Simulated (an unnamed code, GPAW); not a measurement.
# BN in line between two Na chains: relaxation, then transmission at several levels, part 3 of 4

Wanted: T(E) of BN in line between two Na chains at a relaxed geometry in two programs, beside the unrelaxed structure.

GPAW 26.7.0 and the unnamed code; unnamed-code plane waves; relaxation of the junction with the lead ends held (the session's first sound run).

So far. Step 2 (Relaxation): The relaxation lowered the energy of the cell by 1.44 eV.

**3. Plane-wave reference (PBE) (continued)**

Level of this step: unnamed-code plane waves; Landauer transmission by layers, zero bias (unnamed code).

Electrostatic potential energy in the ca plane at fractional y = 0.487, with atoms of Na and B within 0.2 Å of it. With pseudopotentials it is smooth inside the atoms' cores, unlike the true potential.

Ten even steps from '0' (-33 eV) to '9' (1 eV), each cell a mean:
```
99999999999999999999999999999999999999999999
99999999999999999999999999999999999999999999
99999999999999999999999999999999999999999999
99999999999999999999999999999999999999999999
99999999999999999999999999999999999999999999
99999999999999999999999999999999999999999999
99999999999999999999999999999999999999999999
99999999999999999999999999999999999999999999
89999998889999999999999999999999999999999999
78999887678999999888899987787579998888999999
47899851037899998754789961041017986467899999
16898730006899987400279830011017851016899999
27898840016899987200079840036469840005889999
68899874358999987400379985479999851026899999
88999988888999998765789999999999976567899999
99999999999999999888899999999999988888999999
99999999999999999999999999999999999889999999
99999999999999999999999999999999999999999999
99999999999999999999999999999999999999999999
99999999999999999999999999999999999999999999
99999999999999999999999999999999999999999999
99999999999999999999999999999999999999999999
99999999999999999999999999999999999999999999
99999999999999999999999999999999999999999999
```
Columns run along c (16.0 Å, from fractional 0.25 to 0.58 of the cell; values clipped at the 3rd and 97th percentile), rows up along a (9.0 Å). Atoms in or near the plane, at fractional coordinates: Na at (0.31, 0.50), Na at (0.39, 0.47), B at (0.44, 0.50), Na at (0.51, 0.47).

The largest of the program's own error estimates on the conductance is 12 %. T at the Fermi level is 0.0474 of 1 open channels a spin.

**4. Double-zeta polarised basis**

Localised orbitals split the wire into layers that couple to their neighbours alone, which is what the Green's function method needs; double zeta with polarisation is the usual level for numbers.

This step: GPAW LCAO, PAW setups; Landauer transmission from Green's functions with principal layers (ASE), zero bias (GPAW 26.7.0).

The input, run.py:

```python
import json
import numpy as np
from ase import Atoms
from ase.transport.calculators import TransportCalculator
from gpaw import GPAW, FermiDirac
from gpaw.lcao.tools import get_lcao_hamiltonian
from scipy.linalg import eigh

# The junction with lead layers at both ends, along the third cell vector
device = Atoms(
    ['Na', 'Na', 'Na', 'Na', 'Na', 'Na', 'Na', 'B', 'N', 'Na', 'Na', 'Na', 'Na', 'Na', 'Na', 'Na'],
    positions=[
        [4.50000, 4.50000, 1.65000],
        [4.50000, 4.50000, 4.95000],
        [4.50000, 4.50000, 8.25000],
        [4.50000, 4.50000, 11.55000],
        [4.50000, 4.50000, 14.85000],
        [4.23647, 4.25409, 18.79608],
        [6.34588, 6.16420, 21.97877],
        [4.52442, 4.52286, 21.32703],
        [4.75898, 4.73743, 22.58216],
        [4.22648, 4.24007, 24.66165],
        [4.37742, 4.38181, 30.07338],
        [4.50000, 4.50000, 33.77520],
        [4.50000, 4.50000, 37.07520],
        [4.50000, 4.50000, 40.37520],
        [4.50000, 4.50000, 43.67520],
        [4.50000, 4.50000, 46.97520]],
    cell=[[9.0, 0.0, 0.0], [0.0, 9.0, 0.0], [0.0, 0.0, 48.6252]],
    pbc=True)

# One principal layer of the lead: the first 4 atoms of the device
lead = Atoms(
    ['Na', 'Na', 'Na', 'Na'],
    positions=[
        [4.50000, 4.50000, 1.65000],
        [4.50000, 4.50000, 4.95000],
        [4.50000, 4.50000, 8.25000],
        [4.50000, 4.50000, 11.55000]],
    cell=[[9.0, 0.0, 0.0], [0.0, 9.0, 0.0], [0.0, 0.0, 13.2]],
    pbc=True)

settings = dict(mode='lcao', basis='dzp', xc='PBE', h=0.18,
                occupations=FermiDirac(0.1), maxiter=250,
                mixer=dict(beta=0.1, nmaxold=8, weight=100.0),
                convergence=dict(density=0.0001))
energies = np.arange(-2, 2 + 1e-9, 0.025)
eta = 0.0001
n1, n2 = 1, 1
# k and -k transmit alike, so half of the mesh across the current serves
mesh = [(i, j) for i in range(n1) for j in range(n2) if (i, j) <= (-i % n1, -j % n2)]
weights = np.array([1 if (i, j) == (-i % n1, -j % n2) else 2 for i, j in mesh]) / (n1 * n2)

# [... helper functions left out ...]
fermi_lead = ground_state(lead, (1, 1, 9), 'lead.txt')
fermi_device = ground_state(device, (1, 1, 2), 'device.txt')
# [... loop over the mesh left out, but for ...]
        # Shift the lead onto the potential of the device's first layer
        shift = ((H[:, 0, 0] - H0[:, 0, 0]) / S0[0, 0]).real.mean()
# [...]
kT = 8.617333e-5 * 300
bias = [0.1, 0.2, 0.5, 1.0, 1.5, 2.0]
# [... integrals and printing left out ...]
```

Command:

```sh
$ OMP_NUM_THREADS=1 OPENBLAS_NUM_THREADS=1 python run.py
```

Numbers of over 12 decimals in the logs are rounded to 6 here.

The log of the run:

```text
basis functions: device 264, principal layer 68
Fermi level: lead -2.4843 eV, device -2.3085 eV; lead shifted by 0.0017 eV
largest coupling past the next layer 4.16e-12 eV, largest misfit of the first layer 0.059 eV
  E-E_F (eV)   T (one spin)  channels
    -2.000    4.1456e-11    0.0000
    -1.975    3.6423e-11    0.0000
    -1.950    3.4702e-11    0.0000
    -1.925    3.3793e-11    0.0000
    -1.900    3.3206e-11    0.0000
    -1.875    3.2777e-11    0.0000
    -1.850    3.2439e-11    0.0000
    -1.825    3.2156e-11    0.0000
    -1.800    3.1909e-11    0.0000
    -1.775    3.1687e-11    0.0000
    -1.750    3.1483e-11    0.0000
    -1.725    3.1291e-11    0.0000
    -1.700    3.1109e-11    0.0000
    -1.675    3.0933e-11    0.0000
    -1.650    3.0762e-11    0.0000
    -1.625    3.0595e-11    0.0000
[...]
1.825    2.1743e-01    3.0000
     1.850    2.1731e-01    3.0000
     1.875    2.2024e-01    3.0000
     1.900    2.2927e-01    3.0000
     1.925    2.4492e-01    3.0000
     1.950    2.6678e-01    3.0000
     1.975    2.9414e-01    3.0000
     2.000    3.2622e-01    3.0000
conductance at 300 K: 0.090163 G0 a cell; thermopower -25.07 uV/K
current from the zero-bias T(E) at 0.1 V: 0.69927 uA
current from the zero-bias T(E) at 0.2 V: 1.4023 uA
current from the zero-bias T(E) at 0.5 V: 3.5029 uA
current from the zero-bias T(E) at 1.0 V: 5.2432 uA
current from the zero-bias T(E) at 1.5 V: 8.1202 uA
current from the zero-bias T(E) at 2.0 V: 10.538 uA
```

Numbers from this step:

```
conductance                                    : 0.09016 G₀
thermopower                                    : -25.07 μV/K
largest coupling past the next principal layer : 4.16e-12 eV
largest misfit of the first principal layer    : 0.05866 eV
shift that aligns the lead                     : 0.001683 eV
basis functions of the junction                : 264
basis functions of a principal layer           : 68
transmission at the Fermi level (one spin)     : 0.08996
```

One spin. The transmission, zone mean by energy, zero at the Fermi level:

energy (eV), transmission, zone mean and a bar:
```
   -2.000      0.000 
   -1.900      0.000 
   -1.800      0.000 
   -1.700      0.000 
   -1.600      0.000 
   -1.500      0.000 
   -1.400      0.000 
   -1.300      0.000 
   -1.200      0.000 
   -1.100      0.000 
   -1.000      0.000 
   -0.900      0.000 
   -0.825      0.044 ####
   -0.800      0.008 #
   -0.700      0.002 
   -0.600      0.003 
   -0.500      0.005 
   -0.400      0.009 #
   -0.300      0.019 ##
   -0.200      0.036 ###
   -0.100      0.060 ######
    0.000      0.090 ########
    0.100      0.122 ###########
    0.200      0.149 ##############
    0.225      0.152 ##############
    0.300      0.136 ############
    0.400      0.053 #####
    0.500      0.001 
    0.600      0.156 ##############
    0.675      0.236 ######################
    0.700      0.224 #####################
    0.800      0.151 ##############
    0.900      0.104 ##########
    1.000      0.078 #######
    1.100      0.063 ######
    1.200      0.054 #####
    1.300      0.049 #####
    1.400      0.046 ####
    1.500      0.046 ####
    1.600      0.048 ####
    1.700      0.063 ######
    1.725      0.093 #########
    1.800      0.209 ###################
    1.900      0.229 #####################
    2.000      0.326 ##############################
```

Crossings of the lead's bands, unfolded to its shortest repeat. The open channels, zone mean by energy, zero at the Fermi level:

```
energy (eV)  open channels, zone mean
     -1.000                         0
     -0.800                         1
     -0.600                         1
     -0.400                         1
     -0.200                         1
      0.000                         1
      0.200                         1
      0.400                         1
      0.600                         1
      0.800                         1
      1.000                         1
      1.200                         1
      1.400                         1
      1.600                         1
      1.800                         3
      2.000                         3
```

Not self-consistent under bias; the bias window is split evenly. The current through one cell, from the zero-bias transmission by bias:

```
bias (V)  current through one cell, from the zero-bias transmission (μA)
   0.100                                                           0.699
   0.200                                                            1.40
   0.500                                                            3.50
   1.000                                                            5.24
   1.500                                                            8.12
   2.000                                                            10.5
```

Transmission of the three most open eigenchannels against energy, zero at the Fermi level:

```
energy (eV)  channel 1  channel 2  channel 3
     -1.000    1.8e-11          0          0
     -0.800    0.00845    7.3e-12          0
     -0.600    0.00257    5.5e-12          0
     -0.400    0.00930    1.3e-11          0
     -0.200     0.0355    1.6e-11          0
      0.000     0.0900    1.6e-11          0
      0.200      0.149    1.5e-11          0
      0.400     0.0528    1.0e-11          0
      0.600      0.156    2.1e-11          0
      0.800      0.151    1.5e-11          0
      1.000     0.0783    1.3e-11          0
      1.200     0.0543    1.0e-11          0
      1.400     0.0463    8.3e-12          0
      1.600     0.0483    6.2e-12          0
      1.800      0.206    0.00171     8.2e-4
      2.000      0.308     0.0124    0.00597
```

At the Fermi level T is 0.0900 against 0.0474 in plane waves. Couplings past the next layer reach 4.2e-12 eV, small enough to drop; the matrix elements of the cell's first layer differ from the bulk lead's by up to 0.059 eV. That layer keeps its own values in the calculation, and only beyond it is the lead taken as perfect. The Fermi levels of lead and junction count from different zeros of potential, one for each periodic cell; with both set to zero, the small remaining shift is what aligns them. By hand: G = 0.09016 × 77.48 μS = 6.99 μS, a resistance of 143 kΩ; at 0.1 V a linear junction would pass 0.699 μA, and the integral over the bias window gives 0.699 μA. Mott's formula, S = -(π²/3)(k_B²T/e) d ln T/dE, has the prefactor 7.33 μV/K·eV at 300 K; T = 0.08222 at -0.025 eV and 0.09785 at 0.025 eV give a slope of 3.48 per eV and S = -25.5 μV/K, beside -25.1 μV/K from the thermal integral, which interpolates the same grid.

**5. Single-zeta polarised basis**

One radial function a shell plus polarisation makes the matrices smaller; the question is what that costs.

Changes to run.py since step 4:

```diff
@@ -42,3 +42,3 @@
 
-settings = dict(mode='lcao', basis='dzp', xc='PBE', h=0.18,
+settings = dict(mode='lcao', basis='szp(dzp)', xc='PBE', h=0.18,
                 occupations=FermiDirac(0.1), maxiter=250,
```

The log of the run:

```text
basis functions: device 158, principal layer 40
Fermi level: lead -2.5059 eV, device -2.3118 eV; lead shifted by 0.0019 eV
largest coupling past the next layer 4.06e-12 eV, largest misfit of the first layer 0.066 eV
  E-E_F (eV)   T (one spin)  channels
    -2.000    3.9142e-11    0.0000
    -1.975    3.8595e-11    0.0000
    -1.950    3.8191e-11    0.0000
[...]
1.975    2.8906e-01    3.0000
     2.000    3.2230e-01    3.0000
conductance at 300 K: 0.10716 G0 a cell; thermopower -23.5 uV/K
current from the zero-bias T(E) at 0.1 V: 0.83077 uA
current from the zero-bias T(E) at 0.2 V: 1.6646 uA
current from the zero-bias T(E) at 0.5 V: 4.1685 uA
current from the zero-bias T(E) at 1.0 V: 6.3425 uA
current from the zero-bias T(E) at 1.5 V: 9.3913 uA
current from the zero-bias T(E) at 2.0 V: 11.533 uA
```

Numbers from this step:

```
conductance                                    : 0.1072 G₀
thermopower                                    : -23.50 μV/K
largest coupling past the next principal layer : 4.06e-12 eV
largest misfit of the first principal layer    : 0.06607 eV
shift that aligns the lead                     : 0.001881 eV
basis functions of the junction                : 158
basis functions of a principal layer           : 40
transmission at the Fermi level (one spin)     : 0.1070
```

The conductance, 0.107 G₀, lies 19 % above that of the dzp run.

**6. Minimal basis**

One function for each valence shell of the setup, as for a first survey of a large system.

Changes to run.py since step 5:

```diff
@@ -42,3 +42,3 @@
 
-settings = dict(mode='lcao', basis='szp(dzp)', xc='PBE', h=0.18,
+settings = dict(mode='lcao', basis='sz(dzp)', xc='PBE', h=0.18,
                 occupations=FermiDirac(0.1), maxiter=250,
```

The log of the run:

```text
basis functions: device 106, principal layer 28
Fermi level: lead -2.4843 eV, device -2.2767 eV; lead shifted by 0.0022 eV
largest coupling past the next layer 4.26e-12 eV, largest misfit of the first layer 0.062 eV
  E-E_F (eV)   T (one spin)  channels
    -2.000    1.2164e-14    0.0000
    -1.975    1.1880e-14    0.0000
    -1.950    1.1652e-14    0.0000
[...]
1.975    3.6588e-01    3.0000
     2.000    4.0892e-01    3.0000
conductance at 300 K: 0.11291 G0 a cell; thermopower -20.27 uV/K
current from the zero-bias T(E) at 0.1 V: 0.87426 uA
current from the zero-bias T(E) at 0.2 V: 1.7456 uA
current from the zero-bias T(E) at 0.5 V: 4.2957 uA
current from the zero-bias T(E) at 1.0 V: 6.6412 uA
current from the zero-bias T(E) at 1.5 V: 10.1 uA
current from the zero-bias T(E) at 2.0 V: 12.103 uA
```

This step gave:

```yaml
conductance: 0.1129 G₀
thermopower: -20.27 μV/K
largest_coupling_past_the_next_principal_layer: 4.26e-12 eV
largest_misfit_of_the_first_principal_layer: 0.06168 eV
shift_that_aligns_the_lead: 0.002183 eV
basis_functions_of_the_junction: 106
basis_functions_of_a_principal_layer: 28
transmission_at_the_fermi_level_one_spin: 0.1132
```

The conductance, 0.113 G₀, lies 25 % above that of the dzp run.

**7. revPBE in the dzp basis: xc = "revPBE"**

Back in the dzp basis, the functional changes from PBE to revPBE, to set the spread between functionals beside that between bases.

Changes to run.py since step 6:

```diff
@@ -42,3 +42,3 @@
 
-settings = dict(mode='lcao', basis='sz(dzp)', xc='PBE', h=0.18,
+settings = dict(mode='lcao', basis='dzp', xc='revPBE', h=0.18,
                 occupations=FermiDirac(0.1), maxiter=250,
```

The log of the run:

```text
basis functions: device 264, principal layer 68
Fermi level: lead -2.3959 eV, device -2.2259 eV; lead shifted by 0.0011 eV
largest coupling past the next layer 5.77e-12 eV, largest misfit of the first layer 0.063 eV
  E-E_F (eV)   T (one spin)  channels
    -2.000    1.0846e-11    0.0000
    -1.975    4.9080e-11    0.0000
    -1.950    3.8115e-11    0.0000
[...]
1.975    3.5994e-01    3.0000
     2.000    3.8300e-01    3.0000
conductance at 300 K: 0.078493 G0 a cell; thermopower -22.83 uV/K
current from the zero-bias T(E) at 0.1 V: 0.60817 uA
current from the zero-bias T(E) at 0.2 V: 1.2161 uA
current from the zero-bias T(E) at 0.5 V: 2.9869 uA
current from the zero-bias T(E) at 1.0 V: 4.4115 uA
current from the zero-bias T(E) at 1.5 V: 7.2192 uA
current from the zero-bias T(E) at 2.0 V: 9.3001 uA
```

This step gave:

- conductance: 0.07849 G₀
- thermopower: -22.83 μV/K
- largest coupling past the next principal layer: 5.77e-12 eV
- largest misfit of the first principal layer: 0.06266 eV
- shift that aligns the lead: 0.001127 eV
- basis functions of the junction: 264
- basis functions of a principal layer: 68
- transmission at the Fermi level (one spin): 0.07852

The conductance, 0.0785 G₀, lies 13 % below that of the dzp run.

**8. Without the relaxation: geometry = "as built"**

The dzp basis with PBE on the structure as first built shows what the relaxation was worth.

Changes to run.py since step 7:

```diff
@@ -17,8 +17,8 @@
         [4.50000, 4.50000, 14.85000],
-        [4.23647, 4.25409, 18.79608],
-        [6.34588, 6.16420, 21.97877],
-        [4.52442, 4.52286, 21.32703],
-        [4.75898, 4.73743, 22.58216],
-        [4.22648, 4.24007, 24.66165],
-        [4.37742, 4.38181, 30.07338],
+        [4.50000, 4.50000, 18.15000],
+        [4.50000, 4.50000, 21.45000],
+        [4.50000, 4.50000, 23.77510],
+        [4.50000, 4.50000, 25.05510],
+        [4.50000, 4.50000, 27.17520],
+        [4.50000, 4.50000, 30.47520],
         [4.50000, 4.50000, 33.77520],
@@ -42,3 +42,3 @@
 
-settings = dict(mode='lcao', basis='dzp', xc='revPBE', h=0.18,
+settings = dict(mode='lcao', basis='dzp', xc='PBE', h=0.18,
                 occupations=FermiDirac(0.1), maxiter=250,
```

The log of the run:

```text
basis functions: device 264, principal layer 68
Fermi level: lead -2.4843 eV, device -2.6982 eV; lead shifted by 0.0007 eV
largest coupling past the next layer 4.16e-12 eV, largest misfit of the first layer 0.016 eV
  E-E_F (eV)   T (one spin)  channels
    -2.000    3.0624e-11    0.0000
    -1.975    3.0548e-11    0.0000
    -1.950    3.0469e-11    0.0000
[...]
1.975    1.6886e-02    3.0000
     2.000    1.5902e-02    3.0000
conductance at 300 K: 0.1214 G0 a cell; thermopower 21.08 uV/K
current from the zero-bias T(E) at 0.1 V: 0.9424 uA
current from the zero-bias T(E) at 0.2 V: 1.8956 uA
current from the zero-bias T(E) at 0.5 V: 4.9414 uA
current from the zero-bias T(E) at 1.0 V: 12.206 uA
current from the zero-bias T(E) at 1.5 V: 18.357 uA
current from the zero-bias T(E) at 2.0 V: 19.022 uA
```

This step gave:

| Quantity | Value |
| --- | --- |
| conductance | 0.1214 G₀ |
| thermopower | 21.08 μV/K |
| largest coupling past the next principal layer | 4.16e-12 eV |
| largest misfit of the first principal layer | 0.01642 eV |
| shift that aligns the lead | 7.48e-4 eV |
| transmission at the Fermi level (one spin) | 0.1208 |

One spin. The transmission, zone mean by energy, zero at the Fermi level:

```
energy (eV)  transmission, zone mean
     -2.000                  3.1e-11
     -1.900                  3.0e-11
     -1.800                  3.0e-11
     -1.700                  3.0e-11
     -1.600                  2.9e-11
     -1.500                  2.9e-11
     -1.400                  2.8e-11
     -1.300                  2.7e-11
     -1.200                  2.6e-11
     -1.100                  2.3e-11
     -1.000                  1.6e-11
     -0.900                  4.8e-11
     -0.825                   0.0449
     -0.800                   6.0e-4
     -0.700                   0.0866
     -0.600                    0.401
     -0.525                    0.499
     -0.500                    0.480
     -0.400                    0.343
     -0.300                    0.251
     -0.200                    0.198
     -0.100                    0.158
      0.000                    0.121
      0.100                   0.0888
      0.200                   0.0658
      0.300                   0.0512
      0.400                   0.0422
      0.500                   0.0368
      0.600                   0.0333
      0.700                   0.0308
      0.800                   0.0289
      0.900                   0.0274
      1.000                   0.0261
      1.100                   0.0252
      1.200                   0.0245
      1.300                   0.0240
      1.400                   0.0236
      1.500                   0.0231
      1.600                   0.0226
      1.700                   0.0218
      1.800                   0.0207
      1.900                   0.0190
      2.000                   0.0159
```

The conductance, 0.121 G₀, lies 35 % above that of the dzp run.

**9. Cost and result by level**

Times are wall times on the hardware named with each run. The runs compared:

```
no.         run  conductance (G₀)     time  memory (GiB)
  1      pw PBE           0.04745     94 s           3.7
  2         dzp           0.09016        -             -
  3         szp            0.1072        -             -
  4          sz            0.1129        -             -
  5  dzp revPBE           0.07849        -             -
  6     asbuilt            0.1214        -             -
```

[end of part 3 of 4]

[Logs are printed without paths, hosts, clocks, repeated set-up lines and the standing remarks that a program may print on its own settings, such as how far it seeks lower states.]

[Hosts, paths, dates, database ids (printed as entryN), source tags and the programs' standing remarks are cut or masked in the printed files.]
